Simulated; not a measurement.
# Simulated STM of Al(211), part 3 of 3

Aim: Tersoff-Hamann images and vacuum spectra of Al(211).

Plane-wave DFT, PBE, built-in PAW (the session's first sound run).

So far, work function, upper face (eV): step 2 (relaxing the slab) 4.10; step 3 (band densities for the images) 4.08.

## 4. Varying the input

Level of this step: plane-wave DFT, PBE, built-in PAW; Tersoff-Hamann images.

A run with a changed input: it repeats the earlier run that gave the images with kpoints.mp_grid.grid from [20, 10, 1] to [5, 2, 1]; its output block differs too.

Input file input.yaml:

```yaml
crystal:
  lattice:
    - [2.86378246, 0.0, 0.0]
    - [0.0, 7.01480577, 0.0]
    - [0.0, 0.0, 25.2670278819]
  atoms:
    - { symbol: Al, position: [0.5, 0.0, 0.3364068002] }
    - { symbol: Al, position: [0.0, 0.66666667, 0.3691254402] }
    - { symbol: Al, position: [0.5, 0.33333333, 0.4018440801] }
    - { symbol: Al, position: [0.0, -0.0042995627, 0.4340118487] }
    - { symbol: Al, position: [0.5, 0.6592217498, 0.4671907565] }
    - { symbol: Al, position: [0.0, 0.3221932724, 0.5016686861] }
    - { symbol: Al, position: [0.5, -0.0120273872, 0.5314828837] }
    - { symbol: Al, position: [0.0, 0.6491655061, 0.5641355438] }
    - { symbol: Al, position: [0.5, 0.3125634998, 0.6037546956] }
    - { symbol: Al, position: [0.0, -0.0215057468, 0.6282135779] }
    - { symbol: Al, position: [0.5, 0.6512164216, 0.660337307] }
kpoints:
  mp_grid: { grid: [5, 2, 1] }
hamiltonian:
  xc: pbe
scf:
  occupations: { method: fermi_dirac, width: 0.05 }
  convergence: { dr2_threshold: 1.0e-09 }
  n_extra_bands: 23
efield:
  axis: 3
  dipole_correction: true
  ramp_position: 0.97
  ramp_width: 0.06
output:
  band_densities: [{ e_range: [-0.4, 0] }, { e_range: [0, 0.4] }]
  write_potential: true
  write_density: true
  volumetric_format: npy
```

Launch:

```sh
dft run input.yaml --threads 2 --pin off --max-ram 3072MiB --backend cpu --events-out ev --progress --plain --runs-dir out
```

Numbers of over 12 decimals in the logs are rounded to 6 here.

Output:

```text
[...]
Crystal: 11 atoms, lattice volume = 507.586 Å³
Basis set: ecut = 420 eV, 9947 PW (Γ)
Bands: 40, of which v1, the nominal top of the filled ones, is band 17 counted from 1 (16 counted from 0)
Symmetry: 2 space group operations
[...]
k-points: 6 of 10
[...]
SCF iter   1: F=—  HF=-5910.420419 eV  |F-HF|=—  |Δ(HF+E_count)|=         —  Δρ=2.14e-3  dr2=1.51e-1  ethr=1.77e-3  p=-0.002 e·Å  D=-5.70e-4 V/Å  ΔV_dip=0.01 eV  dr2_dipole=3.23e-9  V_vac-E_F(+/−)=3.84/3.83 eV  ⟨swp⟩=8.2  Hψ=1411  notcnv=0  defer=45
[...]
SCF iter   9: F=-5910.402989 eV  HF=-5910.402989 eV  |F-HF|=1.38e-10  |Δ(HF+E_count)|=   3.83e-9  Δρ=1.24e-7  dr2=2.13e-10  ethr=3.03e-12  p=-0.000 e·Å  D=-1.39e-4 V/Å  ΔV_dip=0.00 eV  dr2_dipole=1.66e-11  V_vac-E_F(+/−)=3.98/3.97 eV  ⟨swp⟩=22.2  Hψ=1671  notcnv=0
SCF 1 converged in 9 iterations: F = -5910.402989 eV  dr2 = 2.13e-10
[...]
SCF converged after 9 iterations
Free energy (F): -5910.402989 eV
[...]
Internal energy: -5910.368878 eV  (E = F + TS)
E sigma→0 (E₀):  -5910.385934 eV
Entropy (-TS):   -0.034111 eV (-3.101 meV/atom)
Fermi energy:    0.411546 eV
Dipole field:    D = -0.000135 V/Å  (p = -0.000379 e·Å, saw-weighted, corrected)
Work function:   Φ+ = 3.9752 eV   Φ− = 3.9718 eV
[...]
--- Band table (eV; the first three rows and the last of 6) ---
  k-point 0: bands = [... 13 lower, -1.2282, 0.5244, 0.6087, 1.0463, 1.2237, 1.2615, 2.1792, 2.3121, ... 19 higher]
  k-point 1: bands = [... 13 lower, -1.7694, -1.2339, -0.5696, -0.0410, 0.3541, 1.1757, 2.2488, 2.4876, ... 19 higher]
  k-point 2: bands = [... 13 lower, -0.5531, 0.5192, 1.1396, 1.2257, 1.4417, 1.7826, 1.8267, 1.9544, ... 19 higher]
  k-point 5: bands = [... 13 lower, -1.1459, -0.8709, -0.3459, -0.2297, 0.0688, 0.6459, 0.9594, 1.3194, ... 19 higher]
--- Band densities, each state counted as filled ---
  window                                       electrons  max residual (eV)  cut levels
  e_range: [-0.4, 0]                            1.000000             3.1e-6           0
  e_range: [0, 0.4]                             2.400000             8.3e-5           0
```

It took 2.8 s on 2 threads of AMD EPYC 9R45, shared host; peak memory 0.63 GiB; 5.3 s of CPU time.

```csv
quantity,this run,earlier run,difference
"work function, upper face (eV)",3.975,4.079,-0.10
dipole along the normal (e·Å),-3.79e-4,-4.15e-4,3.5e-5
decay constant at -0.4 V (Å⁻¹),1.085,1.128,-0.044
"corrugation at -0.4 V, setpoint from 3 Å (Å)",1.029,1.079,-0.050
decay constant at +0.4 V (Å⁻¹),1.067,1.094,-0.027
"corrugation at +0.4 V, setpoint from 3 Å (Å)",1.463,0.9517,0.51
```

What moves beyond 0.01 in its unit (for the dipole 0.5 % and 5e-5 e·Å, for corrugations under 0.1 Å a tenth of their size): corrugation at +0.4 V, setpoint from 3 Å (+0.512 Å), work function, upper face (-0.104 eV), corrugation at -0.4 V, setpoint from 3 Å (-0.0498 Å), decay constant at -0.4 V (-0.0439 Å⁻¹) and decay constant at +0.4 V (-0.0272 Å⁻¹).

The change shows in the results, which are not taken further.

## 5. The same run with other settings

Another changed input: it repeats the earlier run that gave the images with basis.ecutwfc to 51.4 Ry and crystal.symmetry to detect: false; its output block differs too.

input.yaml, as its differences from that of step 4:

```diff
@@ -17,4 +17,5 @@
     - { symbol: Al, position: [0.5, 0.6512164216, 0.660337307] }
+  symmetry: { detect: false }
 kpoints:
-  mp_grid: { grid: [5, 2, 1] }
+  mp_grid: { grid: [20, 10, 1] }
 hamiltonian:
@@ -35 +36,3 @@
   volumetric_format: npy
+basis:
+  ecutwfc: "51.4 Ry"
```

Output:

```text
[...]
Crystal: 11 atoms, lattice volume = 507.586 Å³
Basis set: ecut = 699.332627 eV, 21283 PW (Γ)
Bands: 40, of which v1, the nominal top of the filled ones, is band 17 counted from 1 (16 counted from 0)
Symmetry: 1 space group operations
k-points: 102 of 200 (time reversal used)
[...]
SCF iter   1: F=—  HF=-5910.133628 eV  |F-HF|=—  |Δ(HF+E_count)|=         —  Δρ=1.08e-3  dr2=1.31e-2  ethr=1.77e-3  p=-0.002 e·Å  D=-5.70e-4 V/Å  ΔV_dip=0.01 eV  dr2_dipole=8.68e-5  V_vac-E_F(+/−)=3.98/3.97 eV  ⟨swp⟩=8.3  Hψ=23605  notcnv=0  defer=885
[...]
SCF iter   8: F=-5910.133602 eV  HF=-5910.133602 eV  |F-HF|=1.76e-10  |Δ(HF+E_count)|=  9.40e-10  Δρ=1.14e-7  dr2=1.41e-10  ethr=3.03e-12  p=-0.000 e·Å  D=-1.50e-4 V/Å  ΔV_dip=0.00 eV  dr2_dipole=2.89e-12  V_vac-E_F(+/−)=4.08/4.08 eV  ⟨swp⟩=20.1  Hψ=27762  notcnv=0
SCF 1 converged in 8 iterations: F = -5910.133602 eV  dr2 = 1.41e-10
[...]
WARN: The input density's exchange-correlation potential varies sharply where the density is thin. Do not read a vacuum level from v_tot or v_xc, or from such a field of the output density. On a cell that repeats whose density bears no net charge and no dipole along the vacuum's axis use v_es (v_loc + v_h of the components); under efield.dipole_correction with no amplitude use v_es + v_field, which holds any external [...]
SCF converged after 8 iterations
Free energy (F): -5910.133602 eV
[...]
Internal energy: -5910.087566 eV  (E = F + TS)
E sigma→0 (E₀):  -5910.110584 eV
Entropy (-TS):   -0.046036 eV (-4.185 meV/atom)
Fermi energy:    0.292288 eV
Dipole field:    D = -0.000148 V/Å  (p = -0.000416 e·Å, saw-weighted, corrected)
Work function:   Φ+ = 4.0794 eV   Φ− = 4.0756 eV
[...]
--- Band table (eV; the first three rows and the last of 102) ---
  k-point 0: bands = [... 13 lower, -1.2379, 0.5471, 0.6313, 1.1203, 1.2464, 1.3072, 2.1850, 2.3203, ... 19 higher]
  k-point 1: bands = [... 13 lower, -1.2776, 0.0066, 0.3567, 0.9907, 1.2384, 1.3174, 2.2863, 2.8204, ... 19 higher]
  k-point 2: bands = [... 13 lower, -1.1634, -0.9543, 0.1184, 0.2481, 1.0771, 1.6477, 2.0288, 2.6748, ... 19 higher]
  k-point 101: bands = [... 13 lower, -0.8375, -0.1290, 0.1461, 0.3519, 0.4013, 0.7841, 0.8564, 1.3845, ... 19 higher]
--- Band densities, each state counted as filled ---
  window                                       electrons  max residual (eV)  cut levels
  e_range: [-0.4, 0]                            1.740000             9.1e-6           0
  e_range: [0, 0.4]                             2.410000             9.6e-5           0
```

Elapsed: 93 s, on 2 threads; peak memory 2.5 GiB; 3.1 min of CPU time.

Numbers from this step:

| Property | Result |
| --- | --- |
| energy at zero smearing | -5910.1106 eV |
| dipole along the normal | -4.16e-4 e·Å |
| decay constant at +0.4 V | 1.093 Å⁻¹ |

Tip height over the top atom over a1 and a2. Constant current at the density 8.652e-05 e/Å^3, sample bias -0.4 V.

Ten even steps from '0' (2.27 Å) to '9' (3.35 Å):
```
5555555555555555555555555
6666666666666666666666666
7777777777777777777777777
7788888888888888888888887
8888888999999999999888888
9999999999999999999999999
9999999999999999999999999
9999999999999999999999999
9999999999999999999999999
8888888888889988888888888
7777777777788887777777777
5555666666666666666666555
4444444444555555444444444
2222222233333333332222222
0000011111111111111110000
0000000000000000000000000
0000000000000000000000000
0000000000000000000000000
1111111111111111111111111
2222222222222222222222222
3333333333333333333333333
4444444444444444444444444
```
Columns: a1 from 0 to 0.96; rows upwards: a2 from 0 to 0.984.

Tip height over the top atom over a1 and a2. Constant current at the density 1.223e-04 e/Å^3, sample bias +0.4 V.

Values in Å, 12 rows by 16 columns, each cell a mean:
```
2.92 2.92 2.92 2.92 2.93 2.93 2.93 2.93 2.93 2.93 2.93 2.93 2.93 2.92 2.92 2.92
3.05 3.05 3.05 3.06 3.07 3.08 3.09 3.09 3.09 3.09 3.08 3.08 3.07 3.06 3.05 3.05
3.18 3.18 3.19 3.20 3.21 3.22 3.23 3.24 3.24 3.24 3.23 3.22 3.21 3.20 3.18 3.18
3.25 3.25 3.26 3.28 3.29 3.30 3.31 3.32 3.32 3.32 3.31 3.30 3.28 3.27 3.26 3.25
3.22 3.23 3.24 3.25 3.27 3.28 3.29 3.30 3.30 3.30 3.29 3.28 3.26 3.25 3.23 3.23
3.08 3.08 3.10 3.11 3.13 3.15 3.16 3.17 3.17 3.17 3.16 3.14 3.13 3.11 3.09 3.08
2.79 2.79 2.81 2.83 2.85 2.87 2.89 2.90 2.90 2.90 2.88 2.87 2.84 2.82 2.80 2.79
2.48 2.49 2.50 2.52 2.55 2.57 2.58 2.59 2.59 2.59 2.58 2.56 2.54 2.52 2.50 2.48
2.41 2.41 2.42 2.43 2.44 2.45 2.45 2.46 2.46 2.46 2.45 2.44 2.43 2.42 2.42 2.41
2.55 2.55 2.55 2.55 2.55 2.55 2.55 2.55 2.55 2.55 2.55 2.55 2.55 2.55 2.55 2.55
2.72 2.71 2.71 2.71 2.71 2.70 2.70 2.70 2.70 2.70 2.70 2.71 2.71 2.71 2.71 2.72
2.84 2.84 2.84 2.84 2.84 2.84 2.84 2.84 2.84 2.84 2.84 2.84 2.84 2.84 2.84 2.84
```
Columns: a1 from 0 to 0.96; rows upwards: a2 from 0 to 0.984.

```csv
quantity,this run,earlier run,difference
"work function, upper face (eV)",4.079,4.079,9.8e-5
dipole along the normal (e·Å),-4.16e-4,-4.15e-4,-1.9e-6
decay constant at -0.4 V (Å⁻¹),1.128,1.128,-7.2e-4
"corrugation at -0.4 V, setpoint from 3 Å (Å)",1.079,1.079,-3.6e-4
decay constant at +0.4 V (Å⁻¹),1.093,1.094,-7.4e-4
"corrugation at +0.4 V, setpoint from 3 Å (Å)",0.9527,0.9517,0.0010
```

Nothing in the table moves by 0.01 in its unit (for the dipole 0.5 % and 5e-5 e·Å).

## 6. Summary of results

```
work function                                                        : 4.08 eV
filled states, sample bias -0.05 V, setpoint the mean density at 3 Å : corrugation 1.0 Å, highest over Al
filled states, sample bias -0.05 V, setpoint the mean density at 5 Å : corrugation 0.57 Å, highest over Al
filled states, sample bias -0.4 V, setpoint the mean density at 3 Å  : corrugation 1.1 Å, highest over Al
filled states, sample bias -0.4 V, setpoint the mean density at 5 Å  : corrugation 0.72 Å, highest over Al
filled states, sample bias -1.2 V, setpoint the mean density at 3 Å  : corrugation 1.2 Å, highest over Al
filled states, sample bias -1.2 V, setpoint the mean density at 5 Å  : corrugation 0.69 Å, highest over Al
empty states, sample bias +0.05 V, setpoint the mean density at 3 Å  : corrugation 1.4 Å, highest over Al
empty states, sample bias +0.05 V, setpoint the mean density at 5 Å  : corrugation 1.0 Å, highest over Al
empty states, sample bias +0.4 V, setpoint the mean density at 3 Å   : corrugation 0.95 Å, highest over Al
empty states, sample bias +0.4 V, setpoint the mean density at 5 Å   : corrugation 0.57 Å, highest over Al
empty states, sample bias +1.2 V, setpoint the mean density at 3 Å   : corrugation 1.0 Å, highest over Al
empty states, sample bias +1.2 V, setpoint the mean density at 5 Å   : corrugation 0.68 Å, highest over Al
```

**Reading.** The bright spots lie over Al in the filled states and over Al in the empty states, with corrugations from 0.57 to 1.4 Å. Between 3 and 5 Å the density falls as exp(−2κz) with κ from 0.98 to 1.18 Å⁻¹, so the current drops by a factor of 7.1 to 11 per ångström. On this stepped face the corrugation is mostly the profile of the step. Windows of 0.1 eV or less hold few states of the mesh, so their images are sensitive to sampling. The Tersoff-Hamann model takes an s-wave tip and leaves out forces between tip and sample. The in-plane cell was held at the value typed in, not relaxed.

[Logs are printed without paths, hosts, clocks, repeated set-up lines and the standing remarks that a program may print on its own settings, such as how far it seeks lower states.]

[Hosts, paths, dates, database ids (printed as entryN), source tags and the programs' standing remarks are cut or masked in the printed files.]
